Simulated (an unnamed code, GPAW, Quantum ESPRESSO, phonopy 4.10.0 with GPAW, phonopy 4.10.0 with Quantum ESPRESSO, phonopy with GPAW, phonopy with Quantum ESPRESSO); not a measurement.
## Sb (P-3m1): frozen phonons in the unit cell

Wanted: relaxed cell and Γ modes of Sb (P-3m1), from more than one program.

Main program and level: Quantum ESPRESSO 7.5; DFT LDA, plane waves, GBRV ultrasoft pseudopotentials (first level).

## (1) The structure

The cell holds 2 atoms: 2 Sb. Cell: a = 4.120 Å, b = 4.120 Å, c = 20.000 Å, α = 90.0°, β = 90.0°, γ = 120.0°. Vacuum lies along c.

## (2) A probe with smearing

A cheap run with smearing and empty bands tells whether the crystal has a gap, which sets the smearing width and the k meshes later on.

This step: DFT LDA, scalar-relativistic, plane waves, PAW; PAW set soft_1 (unnamed code).

Contents of input.yaml:

```yaml
crystal:
  lattice:
    - [4.12, 0.0, 0.0]
    - [-2.06, 3.56802, 0.0]
    - [0.0, 0.0, 20.0]
  atoms:
    - { symbol: Sb, position: [0.333333, 0.666667, 0.541] }
    - { symbol: Sb, position: [0.666667, 0.333333, 0.459] }
kpoints:
  mp_grid: { grid: [6, 6, 1] }
hamiltonian:
  xc: lda
  pseudopotentials: { kind: paw, paw: { folder: soft_1 }, xc_functional: pbe }
scf:
  occupations: { method: gaussian, width: 0.1 }
output:
  forces: true
  stress: true
  eigenvalues: true
```

Launch:

```console
$ dft run input.yaml --threads 2 --pin off --max-ram 5120MiB --backend cpu --events-out ev --progress --plain --runs-dir out
```

Numbers of over 12 decimals in the logs are rounded to 6 here.

Log:

```text
Warning: the atoms were moved onto the symmetric positions of the space group found under crystal.symmetry.tolerance 1.0e-5 (fractional; no operation is sought that the atoms, as they stand in a round, miss by more than twice it, and no atom is moved by as much as it), and the run uses the moved positions. Before a round's move an operation carried an atom to 4.12e-6 Å from where it should land, the largest such dist [...]
Engine: dft, aarch64-unknown-linux-gnu
Pseudopotentials: kind: paw
Pseudopotential: Sb, paw, valence charge 15, recommended cutoff 420 eV (normal), soft_1/Sb.paw
Functional definition: SPW92
  exchange = slater_x
  correlation = pw_c
Crystal: 2 atoms, lattice volume = 294.005 Å³
Basis set: ecut = 420 eV, 5647 PW (Γ)
Bands: 19, of which v1, the nominal top of the filled ones, is band 15 counted from 1 (14 counted from 0)
Symmetry: 12 space group operations
[...]
E_ewald      = 3716.522240
  E_core_change = 1.117622  (= ΣΔE_core)
  E_smearing   = -0.000000  (= −TS)
  E_closure    = 0.000000  (closes the sum)
  Σ components = -12671.229500   (vs F -12671.229500, Δ=0.00e0)
--- Forces (eV/Å), atoms counted from 1 ---
  atom   1  Sb    -0.00000000    -0.00000000    -0.52231572
  atom   2  Sb     0.00000000     0.00000000     0.52231572
  max |Σ_I F_I| component: 1.11e-16 eV/Å
--- Stress (GPa, compression-positive) ---
       -0.715245       0.000000      -0.000000
        0.000000      -0.715245      -0.000000
        0.000000      -0.000000      -0.466894
  P = ⅓ Tr σ = -0.6325 GPa (-6.325 kbar)
--- Band table (eV; the first three rows and the last of 7) ---
  k-point 0: bands = [... 11 lower, -8.5158, -2.7126, -2.0876, -2.0876, -0.6196, 0.6660, 0.6660, 2.3862]
  k-point 1: bands = [... 11 lower, -8.5439, -3.8719, -2.6272, -2.6159, -0.3757, 1.1118, 1.1312, 2.7093]
  k-point 2: bands = [... 11 lower, -9.0912, -5.0862, -3.3462, -2.9425, -0.8653, 0.9346, 1.4200, 3.3781]
  k-point 6: bands = [... 11 lower, -10.6327, -5.5798, -3.8931, -3.8931, -0.6428, 1.4246, 1.4246, 4.4966]
[key lines of the parts left out:]
SCF converged after 6 iterations
Free energy (F): -12671.229500 eV
Fermi energy:    -1.480877 eV
```

The job ended after 4.1 s (2 threads of Arm Neoverse N1, shared host; peak memory 0.37 GiB).

Numbers from this step:

```
gap on the k-mesh : 1.222 eV
area per atom     : 7.35 Å²
```

A gap of 1.2 eV opens on this mesh, so the crystal is taken as an insulator.

## (3) The level's own cell, Quantum ESPRESSO LDA

A level has its own equilibrium cell, which is sought here; levels that aren't relaxed below take the first one's cell. Plane waves with GBRV ultrasoft potentials: the basis doesn't move with the atoms and converges with the cutoff.

This step: DFT LDA, plane waves, GBRV ultrasoft pseudopotentials (Quantum ESPRESSO 7.5).

Contents of relax.py:

```python
import os
import numpy as np
from ase.io import read, write
from ase.calculators.espresso import Espresso, EspressoProfile
from ase.constraints import FixSymmetry
from ase.optimize import BFGS
from ase.filters import FrechetCellFilter

def calculator(label):
    return Espresso(profile=EspressoProfile(command='mpirun -n 2 pw.x -nk 2', pseudo_dir=os.path.abspath('pseudo')), directory=label,
                    pseudopotentials={'Sb': 'Sb.upf'}, kpts=(6, 6, 1),
                    input_data=dict(ecutwfc=54.0, ecutrho=324.0, occupations='smearing', smearing='gaussian', degauss=0.002, conv_thr=1e-10,
                                    mixing_beta=0.7, electron_maxstep=200, tprnfor=True, tstress=True))

atoms = read('POSCAR')
atoms.set_constraint(FixSymmetry(atoms, symprec=1e-3))
atoms.calc = calculator('relax')
opt = BFGS(FrechetCellFilter(atoms, mask=[1, 1, 0, 0, 0, 1]), trajectory='relax.traj')
if not opt.run(fmax=0.002, steps=80):
    raise RuntimeError('relaxation not converged')
print('cell', atoms.cell.cellpar().round(4), 'volume per atom', round(atoms.get_volume() / len(atoms), 4))
```

Contents of POSCAR:

```
Sb
 1.0000000000000000
     4.1200000000000001    0.0000000000000000    0.0000000000000000
    -2.0600000000000001    3.5680200000000002    0.0000000000000000
     0.0000000000000000    0.0000000000000000   20.0000000000000000
 Sb 
   2
Direct
  0.3333330000000000  0.6666670000000000  0.5410000000000000
  0.6666670000000001  0.3333330000000000  0.4590000000000000
```

Launch:

```console
$ python relax.py
```

Log:

```text
[clock times left out]
Step          Energy          fmax
BFGS:    0    -5021.844498        0.647458
BFGS:    1    -5021.860852        0.504559
BFGS:    2    -5021.878812        0.183919
BFGS:    3    -5021.879740        0.132396
BFGS:    4    -5021.882101        0.065593
BFGS:    5    -5021.882371        0.021587
BFGS:    6    -5021.882384        0.003305
BFGS:    7    -5021.882385        0.000212
cell [  4.0168   4.0168  20.      90.      90.     120.    ] volume per atom 139.7279
```

Relaxation path:

```tsv
step	energy less that of the first step (eV)	largest force (eV/Å)	volume (Å³)
1	0.0000	0.4959	294.00
2	-0.0164	0.3175	291.30
3	-0.0343	0.1839	283.52
4	-0.0352	0.1324	283.43
5	-0.0376	0.0085	281.26
6	-0.0379	0.0170	279.89
7	-0.0379	0.0033	279.46
8	-0.0379	0.0002	279.46
```

```tsv
cell as run	before	after	change
a (Å)	4.120	4.017	-2.5 %
b (Å)	4.120	4.017	-2.5 %
```

The relaxed structure:

```cif
data_structure
_symmetry_space_group_name_H-M 'P 1'
_symmetry_Int_Tables_number 1
_cell_length_a 4.0168
_cell_length_b 4.0168
_cell_length_c 20.0000
_cell_angle_alpha 90.000
_cell_angle_beta 90.000
_cell_angle_gamma 120.000
_cell_volume 279.46
loop_
_atom_site_label
_atom_site_type_symbol
_atom_site_fract_x
_atom_site_fract_y
_atom_site_fract_z
_atom_site_occupancy
Sb1 Sb 0.33333 0.66667 0.54054 1
Sb2 Sb 0.66667 0.33333 0.45946 1
```

Numbers from this step:

| Quantity | Value |
| --- | --- |
| area per atom | 6.986 Å² |

The cutoff is raised for this step, since the stress converges more slowly than the forces and a low one would shrink the cell.

## (4) Forces on displaced atoms, Quantum ESPRESSO LDA (own cell)

At the zone centre all cells move alike, so single atoms of the unit cell are moved, by 0.02 Å along the few directions that symmetry leaves unlike. In this tall cell the chosen directions point almost along c, so the in-plane shifts are only some thousandths of an Å and the in-plane and shear modes carry more noise.

Contents of forces.py:

```python
import os
import numpy as np
from ase.io import read, write
from ase.calculators.espresso import Espresso, EspressoProfile
from glob import glob

def calculator(label):
    return Espresso(profile=EspressoProfile(command='mpirun -n 2 pw.x -nk 2', pseudo_dir=os.path.abspath('pseudo')), directory=label,
                    pseudopotentials={'Sb': 'Sb.upf'}, kpts=(6, 6, 1),
                    input_data=dict(ecutwfc=40.0, ecutrho=240.0, occupations='smearing', smearing='gaussian', degauss=0.002, conv_thr=1e-10,
                                    mixing_beta=0.7, electron_maxstep=200, tprnfor=True, tstress=False))

forces = []
for name in sorted(glob('POSCAR-*')):
    atoms = read(name, format='vasp')
    atoms.calc = calculator(name.replace('POSCAR', 'disp'))
    forces.append(atoms.get_forces())
    print(name, 'energy', round(atoms.get_potential_energy(), 6), 'eV  largest force', round(float(abs(forces[-1]).max()), 5), 'eV/A', flush=True)
np.save('forces.npy', np.array(forces))
```

Contents of POSCAR:

```
Sb
 1.0000000000000000
     4.0167633737931734    0.0000000000000000    0.0000000000000000
    -2.0083816868965867    3.4786191226957768    0.0000000000000000
     0.0000000000000000    0.0000000000000000   20.0000000000000000
 Sb 
   2
Direct
  0.3333333333333334  0.6666666666666666  0.5405386000000000
  0.6666666666666666  0.3333333333333334  0.4594614000000000
```

Contents of displace.py:

```python
import phonopy
from phonopy.interface.calculator import read_crystal_structure, write_supercells_with_displacements

cell, info = read_crystal_structure('POSCAR', interface_mode='vasp')
ph = phonopy.Phonopy(cell, supercell_matrix=[1, 1, 1], primitive_matrix='P')
ph.generate_displacements(distance=0.02)
write_supercells_with_displacements('vasp', ph.supercell, ph.supercells_with_displacements)
ph.save('phonopy_disp.yaml')
print(len(ph.supercells_with_displacements), 'displaced supercells of', len(ph.supercell), 'atoms')
```

Launch:

```console
$ python displace.py
$ python forces.py
```

Log:

```text
POSCAR-001 energy -5021.857155 eV  largest force 0.18863 eV/A
POSCAR-002 energy -5021.857142 eV  largest force 0.19215 eV/A
```

The largest force component is 0.19 eV/Å. The forces are taken at 40 Ry, well under the cutoff of the relaxation, so they carry a larger basis error.

## (5) Force constants by phonopy, Quantum ESPRESSO LDA (own cell)

Forces over shifts give the constants, symmetry fills in the rest, and the drift of the forces is removed so that the acoustic modes vanish at Γ.

Contents of phonons.py:

```python
import numpy as np
import phonopy

ph = phonopy.load('phonopy_disp.yaml', produce_fc=False, is_nac=False)
f = np.load('forces.npy')
ph.forces = f - f.mean(axis=1, keepdims=True)
ph.produce_force_constants()
ph.symmetrize_force_constants()
ph.run_qpoints([[0, 0, 0]])
print('THz', np.round(ph.qpoints.frequencies[0], 3))
ph.set_irreps([0, 0, 0], degeneracy_tolerance=0.05)
ph.show_irreps()
```

Launch:

```console
$ python phonons.py
```

Log:

```text
THz [0.    0.    0.    5.065 5.065 6.243]

-------------------------------
  Irreducible representations
-------------------------------
q-point: [0. 0. 0.]
Point group: -3m
Point group at q-point: -3m

Original rotation matrices:

     1         2         3         4         5         6
 --------  --------  --------  --------  --------  --------
  1  0  0  -1  0  0   0 -1  0   0  1  0  -1  1  0   1 -1  0
  0  1  0   0 -1  0   1 -1  0  -1  1  0  -1  0  0   1  0  0
  0  0  1   0  0 -1   0  0  1   0  0 -1   0  0  1   0  0 -1

     7         8         9        10        11        12
 --------  --------  --------  --------  --------  --------
  0  1  0   0 -1  0   1 -1  0  -1  1  0  -1  0  0   1  0  0
  1  0  0  -1  0  0   0 -1  0   0  1  0  -1  1  0   1 -1  0
  0  0 -1   0  0  1   0  0 -1   0  0  1   0  0 -1   0  0  1

Transformation matrix:

 1.000  0.000  0.000
 0.000  1.000  0.000
 0.000  0.000  1.000

Rotation matrices after transformation matrix:

     E         i        C3        S6        C3        S6
 --------  --------  --------  --------  --------  --------
  1  0  0  -1  0  0   0 -1  0   0  1  0  -1  1  0   1 -1  0
  0  1  0   0 -1  0   1 -1  0  -1  1  0  -1  0  0   1  0  0
  0  0  1   0  0 -1   0  0  1   0  0 -1   0  0  1   0  0 -1

    C2'       sgd       C2'       sgd       C2'       sgd
 --------  --------  --------  --------  --------  --------
  0  1  0   0 -1  0   1 -1  0  -1  1  0  -1  0  0   1  0  0
  1  0  0  -1  0  0   0 -1  0   0  1  0  -1  1  0   1 -1  0
  0  0 -1   0  0  1   0  0 -1   0  0  1   0  0 -1   0  0  1

Character table:

  1 (  -0.000): Not found. Try adjusting tolerance value in IRREPS.
    ( 3,   0.0) ( 3, 180.0) ( 0,   0.0) ( 0,   0.0) ( 0,   0.0) ( 0,   0.0)
    ( 1, 180.0) ( 1,   0.0) ( 1, 180.0) ( 1,   0.0) ( 1, 180.0) ( 1,   0.0)

  4 (   5.065): Eg
    ( 2,   0.0) ( 2,   0.0) ( 1, 180.0) ( 1, 180.0) ( 1, 180.0) ( 1, 180.0)
    ( 0,   0.0) ( 0,   0.0) ( 0,   0.0) ( 0,   0.0) ( 0,   0.0) ( 0,   0.0)

  6 (   6.243): A1g
    ( 1,   0.0) ( 1,   0.0) ( 1,   0.0) ( 1,   0.0) ( 1,   0.0) ( 1,   0.0)
    ( 1,   0.0) ( 1,   0.0) ( 1,   0.0) ( 1,   0.0) ( 1,   0.0) ( 1,   0.0)
```

Worked out from the results:

* highest optical zone-centre mode (no LO-TO term): 208.2 cm⁻¹
* lowest optical zone-centre mode: 168.9 cm⁻¹

No LO-TO term; unit eigenvectors of the mass-weighted matrix. Modes at Γ:

```tsv
mode	frequency (cm⁻¹)
1	0.0
2	0.0
3	0.0
4	168.9
5	168.9
6	208.2
```

Displacements in mode 4 (168.9 cm⁻¹), the largest set to 1:
```
Sb1 -0.43 -1.00  0.00
Sb2  0.43  1.00  0.00
```

Displacements in mode 6 (208.2 cm⁻¹), the largest set to 1:
```
Sb1  0.00  0.00 -1.00
Sb2  0.00  0.00  1.00
```

The lowest optical mode at Γ lies at 169 cm⁻¹.

## (6) Atoms to rest in the given cell, GPAW LDA

The cell is kept, and the atoms are brought to rest at this level, so that the force constants belong to its own geometry. Plane waves don't move with the atoms and converge with the cutoff; the PAW setups add fixed atomic parts.

This step: DFT LDA, scalar-relativistic, plane waves, GPAW PAW setups (GPAW 26.7.0).

Contents of relax.py:

```python
import os
import numpy as np
from ase.io import read, write
from gpaw import GPAW, PW, FermiDirac
from ase.constraints import FixSymmetry
from ase.optimize import BFGS

def calculator(label):
    return GPAW(mode=PW(600), xc='LDA', kpts={'size': (9, 9, 1), 'gamma': True}, occupations=FermiDirac(0.01),
                convergence={'forces': 1e-4, 'density': 1e-7}, maxiter=200, txt=label + '.txt')

atoms = read('POSCAR')
atoms.set_constraint(FixSymmetry(atoms, symprec=1e-3))
atoms.calc = calculator('relax')
opt = BFGS(atoms, trajectory='relax.traj')
if not opt.run(fmax=0.002, steps=80):
    raise RuntimeError('relaxation not converged')
print('cell', atoms.cell.cellpar().round(4), 'volume per atom', round(atoms.get_volume() / len(atoms), 4))
```

POSCAR is that of step 4.

Launch:

```console
$ mpirun -n 2 gpaw python relax.py
```

Log:

```text
[clock times left out]
Step          Energy          fmax
BFGS:    0       -9.748411        0.041513
BFGS:    1       -9.748453        0.030081
BFGS:    2       -9.748500        0.000002
cell [  4.0168   4.0168  20.      90.      90.     120.    ] volume per atom 139.7279
cell [  4.0168   4.0168  20.      90.      90.     120.    ] volume per atom 139.7279
```

No atom moved by 0.005 Å in the relaxation.

The free energy falls by 0.0 meV an atom, and the optimiser's largest gradient ends at 2.0e-6 eV/Å.

## (7) Forces on displaced atoms, GPAW LDA

In this tall cell the chosen directions point almost along c, so the in-plane shifts are only some thousandths of an Å and the in-plane and shear modes carry more noise.

Contents of forces.py:

```python
import os
import numpy as np
from ase.io import read, write
from gpaw import GPAW, PW, FermiDirac
from glob import glob
from ase.parallel import parprint, world

def calculator(label):
    return GPAW(mode=PW(600), xc='LDA', kpts={'size': (9, 9, 1), 'gamma': True}, occupations=FermiDirac(0.01),
                convergence={'forces': 1e-4, 'density': 1e-7}, maxiter=200, txt=label + '.txt')

forces = []
for name in sorted(glob('POSCAR-*')):
    atoms = read(name, format='vasp')
    atoms.calc = calculator(name.replace('POSCAR', 'disp'))
    forces.append(atoms.get_forces())
    parprint(name, 'energy', round(atoms.get_potential_energy(), 6), 'eV  largest force', round(float(abs(forces[-1]).max()), 5), 'eV/A', flush=True)
if world.rank == 0:
    np.save('forces.npy', np.array(forces))
```

Changes to POSCAR since step 6:

```diff
@@ -8,3 +8,3 @@
 Direct
-  0.3333333333333334  0.6666666666666666  0.5405386000000000
-  0.6666666666666666  0.3333333333333334  0.4594614000000000
+  0.3333333333333333  0.6666666666666666  0.5404309000000000
+  0.6666666666666666  0.3333333333333333  0.4595691000000001
```

displace.py is that of step 4.

Launch:

```console
$ python displace.py
$ mpirun -n 2 gpaw python forces.py
```

Log:

```text
POSCAR-001 energy -9.746609 eV  largest force 0.18745 eV/A
POSCAR-002 energy -9.746579 eV  largest force 0.19143 eV/A
```

Numbers from this step:

```yaml
net_force_left_over_by_displaced_cell: 1.00e-5, 2.00e-5 eV/Å
```

The largest force component is 0.19 eV/Å.

## (8) Force constants by phonopy, GPAW LDA

phonons.py is that of step 5.

Launch:

```console
$ python phonons.py
```

Log:

```text
THz [-0.     0.     0.     4.997  4.997  6.228]

-------------------------------
  Irreducible representations
-------------------------------
q-point: [0. 0. 0.]
Point group: -3m
Point group at q-point: -3m

Original rotation matrices:

     1         2         3         4         5         6
 --------  --------  --------  --------  --------  --------
  1  0  0  -1  0  0   0 -1  0   0  1  0  -1  1  0   1 -1  0
  0  1  0   0 -1  0   1 -1  0  -1  1  0  -1  0  0   1  0  0
  0  0  1   0  0 -1   0  0  1   0  0 -1   0  0  1   0  0 -1

     7         8         9        10        11        12
 --------  --------  --------  --------  --------  --------
  0  1  0   0 -1  0   1 -1  0  -1  1  0  -1  0  0   1  0  0
  1  0  0  -1  0  0   0 -1  0   0  1  0  -1  1  0   1 -1  0
  0  0 -1   0  0  1   0  0 -1   0  0  1   0  0 -1   0  0  1

Transformation matrix:

 1.000  0.000  0.000
 0.000  1.000  0.000
 0.000  0.000  1.000

Rotation matrices after transformation matrix:

     E         i        C3        S6        C3        S6
 --------  --------  --------  --------  --------  --------
  1  0  0  -1  0  0   0 -1  0   0  1  0  -1  1  0   1 -1  0
  0  1  0   0 -1  0   1 -1  0  -1  1  0  -1  0  0   1  0  0
  0  0  1   0  0 -1   0  0  1   0  0 -1   0  0  1   0  0 -1

    C2'       sgd       C2'       sgd       C2'       sgd
 --------  --------  --------  --------  --------  --------
  0  1  0   0 -1  0   1 -1  0  -1  1  0  -1  0  0   1  0  0
  1  0  0  -1  0  0   0 -1  0   0  1  0  -1  1  0   1 -1  0
  0  0 -1   0  0  1   0  0 -1   0  0  1   0  0 -1   0  0  1

Character table:

  1 (  -0.000): Not found. Try adjusting tolerance value in IRREPS.
    ( 3,   0.0) ( 3, 180.0) ( 0,   0.0) ( 0,   0.0) ( 0,   0.0) ( 0,   0.0)
    ( 1, 180.0) ( 1,   0.0) ( 1, 180.0) ( 1,   0.0) ( 1, 180.0) ( 1,   0.0)

  4 (   4.997): Eg
    ( 2,   0.0) ( 2,   0.0) ( 1, 180.0) ( 1, 180.0) ( 1, 180.0) ( 1, 180.0)
    ( 0,   0.0) ( 0,   0.0) ( 0,   0.0) ( 0,   0.0) ( 0,   0.0) ( 0,   0.0)

  6 (   6.228): A1g
    ( 1,   0.0) ( 1,   0.0) ( 1,   0.0) ( 1,   0.0) ( 1,   0.0) ( 1,   0.0)
    ( 1,   0.0) ( 1,   0.0) ( 1,   0.0) ( 1,   0.0) ( 1,   0.0) ( 1,   0.0)
```

Numbers from this step:

* highest optical zone-centre mode (no LO-TO term): 207.7 cm⁻¹
* lowest optical zone-centre mode: 166.7 cm⁻¹

No LO-TO term; unit eigenvectors of the mass-weighted matrix. Modes at Γ:

```tsv
mode	frequency (cm⁻¹)
1	0.0
2	0.0
3	0.0
4	166.7
5	166.7
6	207.7
```

The highest optical mode goes from 208.2 cm⁻¹ in the first level to 207.7 cm⁻¹ in the same cell.

## (9) Side by side: Quantum ESPRESSO LDA GBRV ultrasoft 40 (own cell) and GPAW LDA 600

Modes are matched by rank at each shared wavevector, so modes of unlike symmetry can be paired where their order differs.

Worked out from the results:

```yaml
root_mean_square_difference: 1.88 cm⁻¹
largest_difference: 2.27 cm⁻¹
```

Mode numbers are those of the first run; the acoustic modes at Γ are left out. Frequencies side by side, by row:

```tsv
q (reciprocal lattice)	mode	Quantum ESPRESSO LDA GBRV ultrasoft 40 (own cell) (cm⁻¹)	GPAW LDA 600 (cm⁻¹)
0 0 0	4	168.9	166.7
0 0 0	5	168.9	166.7
0 0 0	6	208.2	207.7
```

The largest difference on the solved modes is 2.3 cm⁻¹, 1.1 % of the first level's highest frequency.

(Part 1 of 2 ends here.)

[Host names and launcher messages were left out of these logs when they were recorded.]

[Logs are printed without paths, hosts, clocks, repeated set-up lines and the standing remarks that a program may print on its own settings, such as how far it seeks lower states.]

[Hosts, paths, dates, database ids (printed as entryN), source tags and the programs' standing remarks are cut or masked in the printed files.]
